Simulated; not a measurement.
Records of electronic-structure calculations.

**Ca2H3F (built on the sites of a database entry of Ca2H3Br): from the cell to its phonons**

It takes space group P-3m1 (No. 164, trigonal). Conventional cell: a = 3.785 Å, b = 3.785 Å, c = 5.933 Å, α = 90.00°, β = 90.00°, γ = 120.00°. Nearest to Ca lie 7 H at 2.20 to 2.56 Å and 3 F at 2.72 Å. H has 4 Ca at 2.20 to 2.45 Å and 3 H at 2.45 Å nearest. Nearest to H lie 6 H at 2.45 Å and 6 Ca at 2.56 Å. F has 6 Ca at 2.72 Å nearest. Farther neighbours and most contacts between anions are not listed.

* method: DFT RPBE, scalar-relativistic, plane waves, PAW
* program: unnamed code
* settings of one run: cutoff 420 eV, 9×9×4 k-mesh, 3×3×2 q-mesh, fixed occupations
* cost: 5 runs, 7.7 min in all on 8 threads of Arm Neoverse V2, shared host (the runs of this entry)
* notes: The structure was built from a prototype and need not be the compound’s stable phase. The program’s warnings: phonon interpolation lacks quadrupole term and vibrations at or below zero. The program warns that the interpolation holds no quadrupole term, so branches close to Γ can be off in this crystal. The starting cell was built on a prototype and not taken from a measurement, so the phase need not exist. With the macroscopic field of the longitudinal modes the top of the zone-centre spectrum lies at 1247 cm⁻¹, against 1153 cm⁻¹ without it. These are harmonic frequencies at zero temperature: anharmonic shifts, linewidths and thermal expansion are left out.
* space group after relaxation (within 0.01 Å): P-3m1
* volume per atom: 12.3 Å³
* gap on the k-mesh: 1.73 eV
* highest optical mode at the zone centre (no LO-TO term): 1153 cm⁻¹
* top of the zone-centre spectrum with the field: 1247 cm⁻¹
* lowest optical zone-centre mode: 93.0 cm⁻¹
* mean high-frequency dielectric constant: 4.08
* mean static dielectric constant: 28.8
* largest Born charge (third of the trace): 2.22 e
* lowest mode on the q mesh (acoustic modes at Γ apart): -137 cm⁻¹
* highest frequency on the path or at a solved wavevector: 1247 cm⁻¹
* imaginary modes on the 3×3×2 q mesh: yes

Modes are clearly imaginary (beyond 10i cm⁻¹) at 4 of the 6 irreducible wavevectors, most at q = (0.333, 0.333, -0.5) (136.8i cm⁻¹), so this structure is not a minimum of the energy. Without the field, the optical modes at Γ span 93 to 1153 cm⁻¹.

[Hosts, paths, dates, database ids (printed as entryN), source tags and the programs' standing remarks are cut or masked in the printed files.]
